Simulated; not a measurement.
# CdS (Hawleyite, F-43m): thermal expansion under pressure, part 2 of 4

How does compression alter the response of CdS (Hawleyite) to heat?

DFT RPBE, scalar-relativistic, plane waves, PAW.

So far. Step 2 (Probe on a coarse mesh): The start is under 5.1 GPa at this level and looks like an insulator or semiconductor on this mesh.

**4. A second relaxation**

The relaxation is run once more from where the first one ended, as the script does after a large change of volume or of the gap, with mesh and occupations reviewed.

The input, input.yaml:

```yaml
crystal:
  lattice:
    - [0.0, 3.003914195, 3.003914195]
    - [3.003914195, 0.0, 3.003914195]
    - [3.003914195, 3.003914195, 0.0]
  atoms:
    - { symbol: Cd, position: [0.0, 0.0, 0.0] }
    - { symbol: S, position: [0.25, 0.25, 0.25] }
kpoints:
  mp_grid: { grid: [8, 8, 8] }
hamiltonian:
  xc: rpbe
scf:
  occupations: { method: gaussian, width: 0.02 }
output:
  forces: true
  stress: true
  eigenvalues: true
  write_density: true
  write_potential: true
  elf: true
  volumetric_format: npy
relax:
  adjacent_minimum: "off"
  f_tol: 0.005
  max_steps: 80
  cell: { stress_tol: 0.05 }
```

On the command line:

```sh
$ dft run input.yaml --threads 4 --pin off --max-ram 8192MiB --backend cpu --events-out ev --progress --plain --runs-dir out
```

Numbers of over 12 decimals in the logs are rounded to 6 here.

The program printed:

```text
[...]
Crystal: 2 atoms, lattice volume = 54.212 Å³
Basis set: ecut = 420 eV, 1067 PW (Γ), exchange–correlation on 60×60×60 points (8 copies of the dense FFT grid, shifted against one another)
Bands: 17, of which v1, the nominal top of the filled ones, is band 13 counted from 1 (12 counted from 0)
Symmetry: 24 space group operations
[...]
k-points: 29 of 512 (time reversal used)
[...]
SCF iter   1: F=—  HF=-9169.600828 eV  |F-HF|=—  |Δ(HF+E_count)|=         —  Δρ=3.39e-3  dr2=5.57e-3  ethr=1.77e-3  ⟨swp⟩=5.8  Hψ=2493  notcnv=0
[...]
SCF iter   6: F=-9169.600491 eV  HF=-9169.600491 eV  |F-HF|=8.00e-9  |Δ(HF+E_count)|=   5.76e-7  Δρ=6.49e-6  dr2=2.41e-8  ethr=3.85e-10  ⟨swp⟩=10.4  Hψ=3470  notcnv=0
SCF 1 converged in 6 iterations: F = -9169.600491 eV  dr2 = 2.41e-8
[...]
relax step   1: F+E_penalty+E_count = -9169.60049129 eV  Δ(F+E_penalty+E_count) = +0.000e0 eV  max|allowed force component| = 1.665e-16 eV/Å  Δτ_max = 0.0000 Å  P = -0.009 GPa  Ω = 54.212 Å³  (6 SCF iters, dr2 threshold 1.00e-7 eV, accepted)
[...]
SCF iter   5: F=-9169.600491 eV  HF=-9169.600491 eV  |F-HF|=1.46e-11  |Δ(HF+E_count)|=  1.51e-10  Δρ=7.27e-8  dr2=3.01e-12  ethr=1.00e-12  ⟨swp⟩=5.9  Hψ=2040  notcnv=0
SCF 2 converged in 5 iterations: F = -9169.600491 eV  dr2 = 3.01e-12
relax step   2: F+E_penalty+E_count = -9169.60049130 eV  Δ(F+E_penalty+E_count) = -1.107e-8 eV  max|allowed force component| = 1.665e-16 eV/Å  Δτ_max = 0.0000 Å  P = -0.010 GPa  Ω = 54.212 Å³  stress off target by 9.59e-3 GPa  SCF on the basis re-selected at this cell (its energy is not comparable with the rows above)  (5 SCF iters)
[...]
SCF converged after 5 iterations
Free energy (F): -9169.600491 eV
[...]
Internal energy: -9169.600491 eV  (E = F + TS)
E sigma→0 (E₀):  -9169.600491 eV
Fermi energy:    6.416796 eV
[...]
--- Stress (GPa, compression-positive) ---
       -0.009586       0.000000      -0.000000
        0.000000      -0.009586       0.000000
       -0.000000       0.000000      -0.009586
  P = ⅓ Tr σ = -0.0096 GPa (-0.096 kbar)
--- Band table (eV; the first three rows and the last of 29) ---
  k-point 0: bands = [... 9 lower, -1.2403, 5.8492, 5.8492, 5.8492, 6.9840, 12.4687, 12.4687, 12.4687]
  k-point 1: bands = [... 9 lower, -1.2408, 4.9236, 5.7486, 5.7486, 7.7723, 12.2148, 12.6437, 12.6437]
  k-point 2: bands = [... 9 lower, -1.2364, 3.6139, 5.5204, 5.5204, 8.5676, 12.1776, 12.9243, 12.9243]
  k-point 28: bands = [... 9 lower, -0.7399, 2.3988, 3.9928, 3.9974, 10.9518, 11.4628, 13.0327, 14.0942]
--- Relaxed structure (1 steps of the walk, 1 accepted, 1 SCFs on fresh bases) ---
[...]
cell:  # Å, volume = 54.2116 Å³
    - [0.0, 3.003914195, 3.003914195]
    - [3.003914195, 0.0, 3.003914195]
    - [3.003914195, 3.003914195, 0.0]
  atoms:
    - { symbol: Cd, position: [0.0, 0.0, 0.0] }
    - { symbol: S, position: [0.25, 0.25, 0.25] }
```

Elapsed: 1.6 s, on 4 threads of Arm Neoverse V2, shared host; peak memory 0.35 GiB; 5 s of CPU time.

Little changed from the start: no atom moved by 0.005 Å and no cell edge by 0.1 %.

This step gave:

```yaml
pressure: -0.009586 GPa
```

Electrostatic potential energy in the ac plane of a cell with a along [110], b along [-110] and c along [001] of the cube at fractional y = 0.000, with atoms of Cd and S within 0.2 Å of it. With pseudopotentials it is smooth inside the atoms' cores, unlike the true potential.

Ten even steps from '_' (-27 eV) to '@' (11 eV), each cell a mean:
```
__::==##@@@@@@@@%%**::..__::==##@@@@@@@@%%**::..
::--**%%##++++**%%##==--::--**%%##++++**%%##==--
**##%%##--____..**%%##****##%%##--____..**%%##**
%%@@@@##..__..__==%%@@@@%%@@@@##..__..__==%%@@@@
@@@@@@##..______++%%@@@@@@@@@@##..______++%%@@@@
@@@@@@%%++::..--##@@@@@@@@@@@@%%++::..--##@@@@@@
@@@@@@@@%%%%##%%@@@@@@@@@@@@@@@@%%%%##%%@@@@@@@@
@@@@@@@@@@@@@@@@@@@@@@@@@@@@@@@@@@@@@@@@@@@@@@@@
@@@@@@@@@@@@@@@@@@@@@@@@@@@@@@@@@@@@@@@@@@@@@@@@
@@@@@@@@@@@@@@@@@@@@@@@@@@@@@@@@@@@@@@@@@@@@@@@@
@@@@@@@@@@@@@@@@@@@@@@@@@@@@@@@@@@@@@@@@@@@@@@@@
@@@@@@@@@@@@@@@@@@@@@@@@@@@@@@@@@@@@@@@@@@@@@@@@
%%%%@@@@@@@@@@@@@@@@%%%%%%%%@@@@@@@@@@@@@@@@%%%%
==++##@@@@@@@@@@@@%%**====++##@@@@@@@@@@@@%%**==
..::++%%@@@@@@@@%%**--::..::++%%@@@@@@@@%%**--::
__..--##@@@@@@@@%%++::____..--##@@@@@@@@%%++::__
```
Columns run along a (8.5 Å; values clipped at the 3rd and 97th percentile), rows up along c (6.0 Å), edges of the conventional cell, whose origin can differ from the input's. Atoms in or near the plane, at fractional coordinates: Cd at (0.50, 0.00), Cd at (0.00, 0.00), S at (0.75, 0.75), S at (0.25, 0.75).

ELF in the ac plane of a cell with a along [110], b along [-110] and c along [001] of the cube at fractional y = 0.000, with atoms of Cd and S within 0.2 Å of it. It is the smooth field of the valence electrons, not physical close to the nuclei.

Ten even steps from '0' (0.01) to '9' (0.86), each cell a mean:
```
863257863257863257863257
542489996234542489996234
223898799522223898799522
125993169831125993169831
026984379841026984379841
015899898630015899898630
002589987410002589987410
000246653100000246653100
000011210000000011210000
000000000000000000000000
000000000000000000000000
000000000000000000000000
111000000111111000000111
332100001123332100001123
653110011246653110011246
974223321258974223321258
```
Columns run along a (8.5 Å), rows up along c (6.0 Å), edges of the conventional cell, whose origin can differ from the input's. Atoms in or near the plane, at fractional coordinates: Cd at (0.50, 0.00), Cd at (0.00, 0.00), S at (0.75, 0.75), S at (0.25, 0.75).

Valence density in the ac plane of a cell with a along [110], b along [-110] and c along [001] of the cube at fractional y = 0.000, with atoms of Cd and S within 0.2 Å of it. It is the smooth field of the valence electrons, not physical close to the nuclei.

Ten steps, logarithmic in the rise over the least value, from '0' (0 e/Å³) to '9' (22 e/Å³), each cell a mean:
```
974111111268974111111268
652223322246652223322246
221233333212221233333212
001232133210001232133210
001233233100001233233100
000123332100000123332100
000012221000000012221000
000001100000000001100000
000000000000000000000000
000000000000000000000000
000000000000000000000000
000000000000000000000000
110000000001110000000001
431000000124431000000124
863100000257863100000257
984100001369984100001369
```
Columns run along a (8.5 Å), rows up along c (6.0 Å), edges of the conventional cell, whose origin can differ from the input's. Atoms in or near the plane, at fractional coordinates: Cd at (0.50, 0.00), Cd at (0.00, 0.00), S at (0.75, 0.75), S at (0.25, 0.75).

**5. Relaxing to small residual forces and stress**

The relaxation is repeated with tighter thresholds on force and stress, since phonons are sensitive to what is left; a change of mesh or smearing in the input moves the cell too.

input.yaml, the sections that differ from step 4:

```yaml
scf:
  occupations: { method: fixed }
output:
  forces: true
  stress: true
  eigenvalues: true
relax:
  adjacent_minimum: "off"
  f_tol: 0.001
  max_steps: 60
  cell: { stress_tol: 0.01 }
# crystal, kpoints, hamiltonian: as in step 4
```

The program printed:

```text
[...]
Crystal: 2 atoms, lattice volume = 54.212 Å³
Basis set: ecut = 420 eV, 1067 PW (Γ), exchange–correlation on 60×60×60 points (8 copies of the dense FFT grid, shifted against one another)
Bands: 17, of which v1, the nominal top of the filled ones, is band 13 counted from 1 (12 counted from 0)
Symmetry: 24 space group operations
[...]
k-points: 29 of 512 (time reversal used)
[...]
k-point 28: bands = [... 9 lower, -0.7399, 2.3988, 3.9928, 3.9974, 10.9518, 11.4628, 13.0327, 14.0943]
--- Relaxed structure (1 steps of the walk, 1 accepted, 1 SCFs on fresh bases) ---
[...]
cell:  # Å, volume = 54.2116 Å³
    - [0.0, 3.003914195, 3.003914195]
    - [3.003914195, 0.0, 3.003914195]
    - [3.003914195, 3.003914195, 0.0]
  atoms:
    - { symbol: Cd, position: [0.0, 0.0, 0.0] }
    - { symbol: S, position: [0.25, 0.25, 0.25] }
[key lines of the parts left out:]
SCF converged after 6 iterations
Free energy (F): -9169.600491 eV
Fermi energy:    5.849202 eV
P = ⅓ Tr σ = -0.0096 GPa (-0.096 kbar)
```

Run time: 1.4 s. Hardware: 4 threads; peak memory 0.34 GiB.

Little changed from the start: no atom moved by 0.005 Å and no cell edge by 0.1 %.

Numbers from this step:

```
pressure : -0.009590 GPa
```

The residual pressure is -0.0096 GPa, small enough for phonons.

**6. A faulty attempt**

This input was changed on purpose, to see how the program answers.

input.yaml, the sections that differ from step 5:

```yaml
scf:
  occupations: { method: fixed }
  max_iter: 100
output:
  eigenvalues: true
phonons:
  method: dfpt
  qmesh: [4, 4, 4]
  thermal_expansion: { tmax: 1000 }
# crystal, kpoints, hamiltonian: as in step 5
# relax: removed
```

The program printed:

```text
Error: YAML parse error: error: line 21 column 24: unknown field `tmax`, expected one of pressure
  --> <input>:21:24
   |
19 |   method: dfpt
20 |   qmesh: [4, 4, 4]
21 |   thermal_expansion: { tmax: 1000 }
   |                        ^ unknown field `tmax`, expected one of pressure
```

The job ended after 0.02 s (4 threads; peak memory 0.022 GiB).

The input was rejected at the start.

The program's message: “Error: YAML parse error: error: line 21 column 24: unknown field `tmax`, expected one of pressure
  --> <input>:21:24
   |
19 |   method: dfpt
20 |   qmesh: [4, 4, 4]
21 |   thermal_expansion: { tmax: …”

The fault put into the input: a key of another program.

**7. Relaxation under pressure, pressure 2 GPa**

The study at pressure needs a start near its own equilibrium, so the cell is first relaxed to that pressure.

input.yaml, the sections that differ from step 6:

```yaml
scf:
  occupations: { method: fixed }
output:
  forces: true
  stress: true
  eigenvalues: true
relax:
  adjacent_minimum: "off"
  f_tol: 0.001
  max_steps: 60
  cell: { stress_tol: 0.05, p_target: 2.0 }
# crystal, kpoints, hamiltonian: as in step 6
# phonons: removed
```

The program printed:

```text
[...]
Crystal: 2 atoms, lattice volume = 54.212 Å³
Basis set: ecut = 420 eV, 1067 PW (Γ), exchange–correlation on 60×60×60 points (8 copies of the dense FFT grid, shifted against one another)
Bands: 17, of which v1, the nominal top of the filled ones, is band 13 counted from 1 (12 counted from 0)
Symmetry: 24 space group operations
[...]
k-points: 29 of 512 (time reversal used)
[...]
k-point 28: bands = [... 9 lower, -0.2420, 2.7305, 4.3415, 4.3727, 11.6250, 11.9573, 13.6169, 14.5913]
--- Relaxed structure (3 steps of the walk, 3 accepted, 1 SCFs on fresh bases) ---
[...]
cell:  # Å, volume = 52.1475 Å³
    - [0, 2.965294, 2.965294]
    - [2.965294, 0, 2.965294]
    - [2.965294, 2.965294, 0]
  atoms:
    - { symbol: Cd, position: [0, 0, 0] }
    - { symbol: S, position: [0.250000, 0.250000, 0.250000] }
[key lines of the parts left out:]
SCF converged after 6 iterations
Free energy (F): -9169.588230 eV
Fermi energy:    6.350394 eV
P = ⅓ Tr σ = 1.9831 GPa (19.831 kbar)
```

Run time: 2.6 s. Hardware: 4 threads; peak memory 0.34 GiB; 8.9 s of CPU time.

Relaxation path:

| step | energy less that of the first step (eV) | largest force component (eV/Å) | pressure (GPa) | volume (Å³) |
| --- | --- | --- | --- | --- |
| 1 | 0.0000 | 0.0000 | -0.01 | 54.21 |
| 2 | 0.0150 | 0.0000 | 2.25 | 51.90 |
| 3 | 0.0118 | 0.0000 | 1.98 | 52.15 |
| 4* | 0.0123 | 0.0000 | 1.98 | 52.15 |

Relaxation steps marked * repeat the geometry before them on a plane-wave basis chosen anew for their cell, so energy and pressure can jump there.

The run keeps the 24 symmetry operations that it works with, so distortions that break them were not tested.

| conventional cell, symmetrised | before | after | change |
| --- | --- | --- | --- |
| a (Å) | 6.008 | 5.931 | -1.3 % |
| b (Å) | 6.008 | 5.931 | -1.3 % |
| c (Å) | 6.008 | 5.931 | -1.3 % |
| volume (Å³/atom) | 27.11 | 26.07 | -3.8 % |

The relaxed structure:

```
Cd S
1.0
     0.00000    2.96529    2.96529
     2.96529    0.00000    2.96529
     2.96529    2.96529    0.00000
Cd S
1 1
Direct
  0.00000 0.00000 0.00000
  0.25000 0.25000 0.25000
```

This step gave:

```
pressure          : 1.983 GPa
gap on the k-mesh : 1.222 eV
volume per atom   : 26.07 Å³
```

The cell shrank by 3.8 % in volume.

(Part 2 of 4 ends here.)

[Logs are printed without paths, hosts, clocks, repeated set-up lines and the standing remarks that a program may print on its own settings, such as how far it seeks lower states.]

[Hosts, paths, dates, database ids (printed as entryN), source tags and the programs' standing remarks are cut or masked in the printed files.]

[A step with changed settings may run another functional than the one named; its input shows which.]
